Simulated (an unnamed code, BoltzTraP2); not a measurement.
**Strain and the band edges of CsNaI2 (invented, CuAu-ordered zincblende type)**

What does a small strain do to the gap and valleys of CsNaI2 (invented, CuAu-ordered zincblende type)? The cell was relaxed beforehand at this level; its volume lies 1.6 % over that of the starting entry.

Calculated with the unnamed code; DFT PBE, scalar-relativistic, plane waves, PAW.

### 1. Starting point

The structure is tetragonal, space group P-4m2 (No. 115). Conventional cell: a = 5.561 Å, b = 5.561 Å, c = 7.987 Å, α = 90.00°, β = 90.00°, γ = 90.00°. Nearest to Na lie 4 I at 3.16 Å. Nearest to Cs lie 4 I at 3.74 Å. I has 2 Na at 3.16 Å and 2 Cs at 3.74 Å nearest. Farther neighbours and most contacts between anions are not listed.

### 2. Tighter thresholds

The runs that follow take small differences, which need a base closer to rest than an ordinary relaxation gives.

Input file input.yaml:

```yaml
crystal:
  lattice:
    - [5.5607250446, 0.0, 0.0]
    - [0.0, 5.5607250446, 0.0]
    - [0.0, 0.0, 7.9872704005]
  atoms:
    - { symbol: Na, position: [0.0, 0.0, 0.0] }
    - { symbol: Cs, position: [0.5, 0.5, 0.5] }
    - { symbol: I, position: [0.0, 0.5, 0.1873791274] }
    - { symbol: I, position: [0.5, 0.0, 0.8126208726] }
kpoints:
  mp_grid: { grid: [4, 4, 4] }
hamiltonian:
  xc: pbe
scf:
  occupations: { method: fixed }
output:
  forces: true
  stress: true
  eigenvalues: true
relax:
  adjacent_minimum: "off"
  f_tol: 0.001
  max_steps: 60
  cell: { stress_tol: 0.01 }
```

On the command line:

```console
$ dft run input.yaml --threads 2 --pin off --max-ram 5120MiB --backend cpu --events-out ev --progress --plain --runs-dir out
```

Numbers of over 12 decimals in the logs are rounded to 6 here.

The program printed:

```text
Engine: dft, aarch64-unknown-linux-gnu
Pseudopotentials: kind: paw
Pseudopotential: Na, paw, valence charge 9, recommended cutoff 420 eV (normal), Na.paw
Pseudopotential: Cs, paw, valence charge 9, recommended cutoff 420 eV (normal), Cs.paw
Pseudopotential: I, paw, valence charge 17, recommended cutoff 420 eV (normal), I.paw
Functional definition: PBE
  parameter kappa = 0.804
[...]
F+E_penalty+E_count = -22188.33946293 eV   max|allowed force component| = 4.001e-4 eV/Å   (the final SCF, on the basis selected at the relaxed cell)
  cell:  # Å, volume = 246.6133 Å³
    - [5.654544, 0, 0]
    - [0, 5.654544, 0.0]
    - [0, 0.0, 7.712964]
  atoms:
    - { symbol: Na, position: [0, 0, 0] }
    - { symbol: Cs, position: [0.5, 0.5, 0.500000] }
    - { symbol: I, position: [0, 0.5, 0.182617] }
    - { symbol: I, position: [0.5, 0, 0.817383] }
[key lines of the parts left out:]
SCF converged after 10 iterations
Free energy (F): -22188.339463 eV
Fermi energy:    0.457758 eV
P = ⅓ Tr σ = -0.0005 GPa (-0.005 kbar)
```

It took 61 s on 2 threads of Arm Neoverse V2, shared host; peak memory 0.51 GiB.

Step by step:

```tsv
step	energy less that of the first step (eV)	largest force component (eV/Å)	pressure (GPa)	volume (Å³)
1	0.0000	0.0034	0.00	246.98
2	0.0000	0.0019	0.00	247.02
3	-0.0001	0.0056	-0.01	247.21
4	-0.0002	0.0074	-0.01	247.25
5	-0.0003	0.0073	-0.01	247.20
6	-0.0004	0.0032	-0.01	246.98
7	-0.0004	0.0001	0.00	246.77
8	-0.0004	0.0005	0.00	246.68
9	-0.0004	0.0004	0.00	246.61
10*	-0.0004	0.0004	0.00	246.61
```

Relaxation steps marked * repeat the geometry before them on a plane-wave basis chosen anew for their cell, so energy and pressure can jump there.

The run keeps the 8 symmetry operations that it works with, so distortions that break them were not tested.

```tsv
conventional cell, symmetrised	before	after	change
a (Å)	5.561	5.655	+1.7 %
b (Å)	5.561	5.655	+1.7 %
c (Å)	7.987	7.713	-3.4 %
volume (Å³/atom)	61.74	61.65	-0.1 %
```

The atoms that moved most (Å, as changes of fractional coordinates times the final cell):

```tsv
atom	dx	dy	dz	length
I4	0.000	0.000	0.037	0.037
I3	0.000	0.000	-0.037	0.037
```

This step gave:

```
free energy                         : -22188.3395 eV
pressure                            : -5.19e-4 GPa
energy per atom                     : -5547.0849 eV
volume per atom                     : 61.65 Å³
VBM k                               : -0.5, -0.5, 0
CBM k                               : 0, 0, 0
gap on the ground-state mesh        : 3.343 eV
direct gap on the ground-state mesh : 3.556 eV
```

The cell shrank by 0.1 % in volume. First to last step the energy falls by 0.000 eV, across changes of basis; the largest move, 0.037 Å, is that of I4 and 1 other atom alike.

### 3. Effective masses

Central differences along 13 directions give the curvature at each extremum. Two step lengths are used, which the caption names.

Input file input.yaml:

```yaml
crystal:
  lattice:
    - [5.6545443997, 0.0, 0.0]
    - [0.0, 5.6545443997, 0.0]
    - [0.0, 0.0, 7.7129635193]
  atoms:
    - { symbol: Na, position: [0.0, 0.0, 0.0] }
    - { symbol: Cs, position: [0.5, 0.5, 0.5] }
    - { symbol: I, position: [0.0, 0.5, 0.1826174557] }
    - { symbol: I, position: [0.5, 0.0, 0.8173825443] }
kpoints:
  mp_grid: { grid: [4, 4, 4] }
hamiltonian:
  xc: pbe
scf:
  occupations: { method: gaussian, width: 0.01 }
  n_extra_bands: 10
output:
  eigenvalues: true
  eigenstates:
    kpoints:
      - [0.0, 0.0, 0.0]
      - [0.00719959, 0.0, 0.0]
      - [0.0, 0.00719959, 0.0]
      - [0.0, 0.0, 0.00982045]
      - [0.005090879, 0.005090879, 0.0]
      - [0.005090879, -0.005090879, 0.0]
      - [0.005090879, 0.0, 0.006944107]
      - [0.005090879, 0.0, -0.006944107]
      [... 151 more points cut here ...]
checkpoint:
  read: start.run
  write: ck
  compress: false
  write_wavefunctions: false
  write_every: 100000
```

The program printed:

```text
Warning: checkpoint.read: basis.xc_grid differs: saved 2, current 1 (points along each axis for each point of the dense box; where the key is left out runs that use forces, runs that use the stress, dielectric runs by a finite field, finite-displacement phonons, runs of phonons.displacement_patterns under a GGA or a meta-GGA, phonons by method: dfpt, dielectric runs by the response, runs on support functions, runs on [...]
[...]
--- Band table (eV; the first three rows and the last of 18) ---
  k-point 0: bands = [... 22 lower, -0.1622, 0.1676, 0.2439, 0.2439, 3.8002, 5.1449, 5.9148, 6.6655, ... 6 higher]
  k-point 1: bands = [... 22 lower, -0.1929, 0.0710, 0.2770, 0.2770, 4.1285, 5.2733, 5.9524, 6.4437, ... 6 higher]
  k-point 2: bands = [... 22 lower, -0.2197, -0.0470, 0.3063, 0.3063, 4.8738, 4.9115, 5.9525, 6.4045, ... 6 higher]
  k-point 17: bands = [... 22 lower, -0.0687, 0.0506, 0.0506, 0.1709, 5.5695, 5.6344, 5.6344, 7.2704, ... 6 higher]
[key lines of the parts left out:]
SCF converged after 2 iterations
Free energy (F): -22188.339498 eV
Fermi energy:    2.128986 eV
```

Run time: 66 s. Hardware: 2 threads; peak memory 0.9 GiB.

Numbers from this step:

```yaml
gap: 3.342 eV
gap_on_the_ground_state_mesh: 3.342 eV
least_direct_gap_at_the_extrema: 3.556 eV
```

Principal masses from central differences at 0.008 and 0.03 1/Å; none where several bands meet, where no mass tensor could be fitted or where the gap at the point is too small for a parabola. Band extrema:

```tsv
band	point	k1	k2	k3	valleys in the zone	degeneracy	E - E_VBM (eV)	direct gap there (eV)	m1 (m_e)	m2 (m_e)	m3 (m_e)	DOS mass of one valley (m_e)	conductivity mass (m_e)	non-parabolicity (1/eV)
conduction	Γ	0	0	0	1	1	3.342	3.556	0.422	0.422	0.451	0.432	0.431	-
valence	M	-0.5	-0.5	0	1	1	0	4.949	1.35	5.3	5.3	3.36	2.68	-
valence	R	0	-0.5	-0.5	2	1	-0.1147	4.849	1.85	6.31	15.4	5.65	3.93	-
```

The refined gap is 3.342 eV, within a few meV of the value on the ground-state mesh. Spin–orbit coupling is left out, and with these heavy atoms it can move the edges and change the masses.

### 4. Strained cell: uniform, +0.5 %

Uniform scaling of the cell gives the volume potentials and the stiffness against it.

The cell differs from the one that the last finished run ended in (a 5.655 → 5.683 Å, b 5.655 → 5.683 Å, c 7.713 → 7.752 Å).

Input file input.yaml:

```yaml
crystal:
  lattice:
    - [5.6828171217, 0.0, 0.0]
    - [0.0, 5.6828171217, 0.0]
    - [0.0, 0.0, 7.7515283369]
  atoms:
    - { symbol: Na, position: [0.0, 0.0, 0.0] }
    - { symbol: Cs, position: [0.5, 0.5, 0.5] }
    - { symbol: I, position: [0.0, 0.5, 0.1826174557] }
    - { symbol: I, position: [0.5, 0.0, 0.8173825443] }
kpoints:
  mp_grid: { grid: [4, 4, 4] }
hamiltonian:
  xc: pbe
scf:
  occupations: { method: gaussian, width: 0.01 }
  n_extra_bands: 7
output:
  forces: true
  stress: true
  eigenvalues: true
  eigenstates: { kpoints: [[0.0, 0.0, 0.0], [0.5, 0.5, 0.0]] }
  write_potential: true
  volumetric_format: npy
relax:
  adjacent_minimum: "off"
  f_tol: 0.002
  max_steps: 30
```

The program printed:

```text
[...]
k-point 17: bands = [... 22 lower, -0.1403, -0.0273, -0.0273, 0.0896, 5.4812, 5.5445, 5.5445, 7.1111, ... 3 higher]
--- Relaxed structure (3 steps of the walk, 3 accepted, 0 SCFs on fresh bases) ---
  F+E_penalty+E_count = -22188.33816136 eV   max|allowed force component| = 6.601e-5 eV/Å
  atoms:
    - { symbol: Na, position: [0, 0.0, 0.0] }
    - { symbol: Cs, position: [0.5, 0.5, 0.5] }
    - { symbol: I, position: [0, 0.5, 0.183167] }
    - { symbol: I, position: [0.5, 0.0, 0.816833] }
[key lines of the parts left out:]
SCF converged after 5 iterations
Free energy (F): -22188.338161 eV
Fermi energy:    2.033451 eV
P = ⅓ Tr σ = -0.1099 GPa (-1.099 kbar)
```

It took 19 s on 2 threads; peak memory 0.5 GiB; 38 s of CPU time.

Hardly anything moved in the relaxation; the energy changed by under 0.2 meV an atom.

From the run's Fermi level; bands 1 to 26 are filled. Levels at the listed points:

```tsv
k1	k2	k3	band 24 (eV)	band 25 (eV)	band 26 (eV)	band 27 (eV)	band 28 (eV)	band 29 (eV)
0	0	0	-1.945	-1.871	-1.871	1.667	3.031	3.793
0.5	0.5	0	-2.074	-2.074	-1.667	3.292	3.449	3.449
```

The pressure is -0.11 GPa.

### 5. Strained cell: uniform, -0.5 %

The same strain reversed: the difference of the two runs gives the linear term.

The cell differs from the one that the last finished run ended in (a 5.683 → 5.626 Å, b 5.683 → 5.626 Å, c 7.752 → 7.674 Å).

Edit input.yaml of step 4 so:

```diff
@@ -2,5 +2,5 @@
   lattice:
-    - [5.6828171217, 0.0, 0.0]
-    - [0.0, 5.6828171217, 0.0]
-    - [0.0, 0.0, 7.7515283369]
+    - [5.6262716777, 0.0, 0.0]
+    - [0.0, 5.6262716777, 0.0]
+    - [0.0, 0.0, 7.6743987017]
   atoms:
```

The program printed:

```text
[...]
Crystal: 4 atoms, lattice volume = 242.933 Å³
Basis set: ecut = 420 eV, 4757 PW (Γ), exchange–correlation on 80×80×108 points (8 copies of the dense FFT grid, shifted against one another)
Bands: 33, of which v1, the nominal top of the filled ones, is band 26 counted from 1 (25 counted from 0)
Symmetry: 8 space group operations
[...]
k-point 17: bands = [... 22 lower, 0.0045, 0.1307, 0.1307, 0.2549, 5.6590, 5.7265, 5.7265, 7.3836, ... 3 higher]
--- Relaxed structure (3 steps of the walk, 3 accepted, 0 SCFs on fresh bases) ---
  F+E_penalty+E_count = -22188.33814441 eV   max|allowed force component| = 1.501e-4 eV/Å
  atoms:
    - { symbol: Na, position: [0, 0.0, 0] }
    - { symbol: Cs, position: [0.5, 0.5, 0.5] }
    - { symbol: I, position: [0, 0.5, 0.182000] }
    - { symbol: I, position: [0.5, 0.0, 0.818000] }
[key lines of the parts left out:]
SCF converged after 5 iterations
Free energy (F): -22188.338144 eV
Fermi energy:    2.227094 eV
P = ⅓ Tr σ = 0.1171 GPa (1.171 kbar)
```

Wall time 18 s (2 threads); peak memory 0.5 GiB; 35 s of CPU time.

Hardly anything moved in the relaxation; the energy changed by under 0.2 meV an atom.

From the run's Fermi level; bands 1 to 26 are filled. Levels at the listed points:

```tsv
k1	k2	k3	band 24 (eV)	band 25 (eV)	band 26 (eV)	band 27 (eV)	band 28 (eV)	band 29 (eV)
0	0	0	-1.978	-1.899	-1.899	1.675	3	3.778
0.5	0.5	0	-2.113	-2.113	-1.675	3.263	3.447	3.447
```

The pressure is 0.12 GPa.

### 6. Strained cell: along x, +0.5 %

A stretch along x gives the potentials and stresses for that axis.

The cell differs from the one that the last finished run ended in (a 5.626 → 5.683 Å, b 5.626 → 5.655 Å, c 7.674 → 7.713 Å).

Edit input.yaml of step 5 so:

```diff
@@ -2,5 +2,5 @@
   lattice:
-    - [5.6262716777, 0.0, 0.0]
-    - [0.0, 5.6262716777, 0.0]
-    - [0.0, 0.0, 7.6743987017]
+    - [5.6828171217, 0.0, 0.0]
+    - [0.0, 5.6545443997, 0.0]
+    - [0.0, 0.0, 7.7129635193]
   atoms:
```

The program printed:

```text
[...]
Crystal: 4 atoms, lattice volume = 247.846 Å³
Basis set: ecut = 420 eV, 4821 PW (Γ), exchange–correlation on 80×80×108 points (8 copies of the dense FFT grid, shifted against one another)
Bands: 33, of which v1, the nominal top of the filled ones, is band 26 counted from 1 (25 counted from 0)
Symmetry: 4 space group operations
[...]
--- Relaxed structure (3 steps of the walk, 3 accepted, 0 SCFs on fresh bases) ---
  F+E_penalty+E_count = -22188.33925671 eV   max|allowed force component| = 5.014e-4 eV/Å
  atoms:
    - { symbol: Na, position: [0.0, 0.0, -0.000533612] }
    - { symbol: Cs, position: [0.5, 0.500000, 0.499441] }
    - { symbol: I, position: [0.0, 0.500000, 0.183134] }
    - { symbol: I, position: [0.5, 0.0, 0.817959] }
[key lines of the parts left out:]
SCF converged after 5 iterations
Free energy (F): -22188.339257 eV
Fermi energy:    2.097579 eV
P = ⅓ Tr σ = -0.0393 GPa (-0.393 kbar)
```

Elapsed: 28 s, on 2 threads; peak memory 0.54 GiB; 55 s of CPU time.

Hardly anything moved in the relaxation; the energy changed by under 0.2 meV an atom.

From the run's Fermi level; bands 1 to 26 are filled. Levels at the listed points:

```tsv
k1	k2	k3	band 24 (eV)	band 25 (eV)	band 26 (eV)	band 27 (eV)	band 28 (eV)	band 29 (eV)
0	0	0	-1.957	-1.885	-1.876	1.669	3.023	3.787
0.5	0.5	0	-2.089	-2.085	-1.669	3.286	3.444	3.452
```

### 7. Strained cell: along x, -0.5 %

The same strain reversed: the difference of the two runs gives the linear term.

The cell differs from the one that the last finished run ended in (a 5.683 → 5.626 Å).

Edit input.yaml of step 6 so:

```diff
@@ -2,3 +2,3 @@
   lattice:
-    - [5.6828171217, 0.0, 0.0]
+    - [5.6262716777, 0.0, 0.0]
     - [0.0, 5.6545443997, 0.0]
```

The program printed:

```text
[...]
Crystal: 4 atoms, lattice volume = 245.380 Å³
Basis set: ecut = 420 eV, 4793 PW (Γ), exchange–correlation on 80×80×108 points (8 copies of the dense FFT grid, shifted against one another)
Bands: 33, of which v1, the nominal top of the filled ones, is band 26 counted from 1 (25 counted from 0)
Symmetry: 4 space group operations
[...]
--- Relaxed structure (3 steps of the walk, 3 accepted, 0 SCFs on fresh bases) ---
  F+E_penalty+E_count = -22188.33927416 eV   max|allowed force component| = 5.250e-4 eV/Å
  atoms:
    - { symbol: Na, position: [0.0, 0.0, 0.000498825] }
    - { symbol: Cs, position: [0.5, 0.500000, 0.500567] }
    - { symbol: I, position: [0.0, 0.500000, 0.182075] }
    - { symbol: I, position: [0.5, 0.0, 0.816859] }
[key lines of the parts left out:]
SCF converged after 5 iterations
Free energy (F): -22188.339274 eV
Fermi energy:    2.160886 eV
P = ⅓ Tr σ = 0.0389 GPa (0.389 kbar)
```

Elapsed: 27 s, on 2 threads; peak memory 0.54 GiB; 53 s of CPU time.

Hardly anything moved in the relaxation; the energy changed by under 0.2 meV an atom.

From the run's Fermi level; bands 1 to 26 are filled. Levels at the listed points:

```tsv
k1	k2	k3	band 24 (eV)	band 25 (eV)	band 26 (eV)	band 27 (eV)	band 28 (eV)	band 29 (eV)
0	0	0	-1.966	-1.894	-1.885	1.673	3.009	3.784
0.5	0.5	0	-2.102	-2.098	-1.673	3.269	3.445	3.452
```

(Part 1 of 2 ends here.)

[Launcher and loader lines and one remark on files are left out of these logs.]

[Logs are printed without paths, hosts, clocks, repeated set-up lines and the standing remarks that a program may print on its own settings, such as how far it seeks lower states.]

[Hosts, paths, dates, database ids (printed as entryN), source tags and the programs' standing remarks are cut or masked in the printed files.]
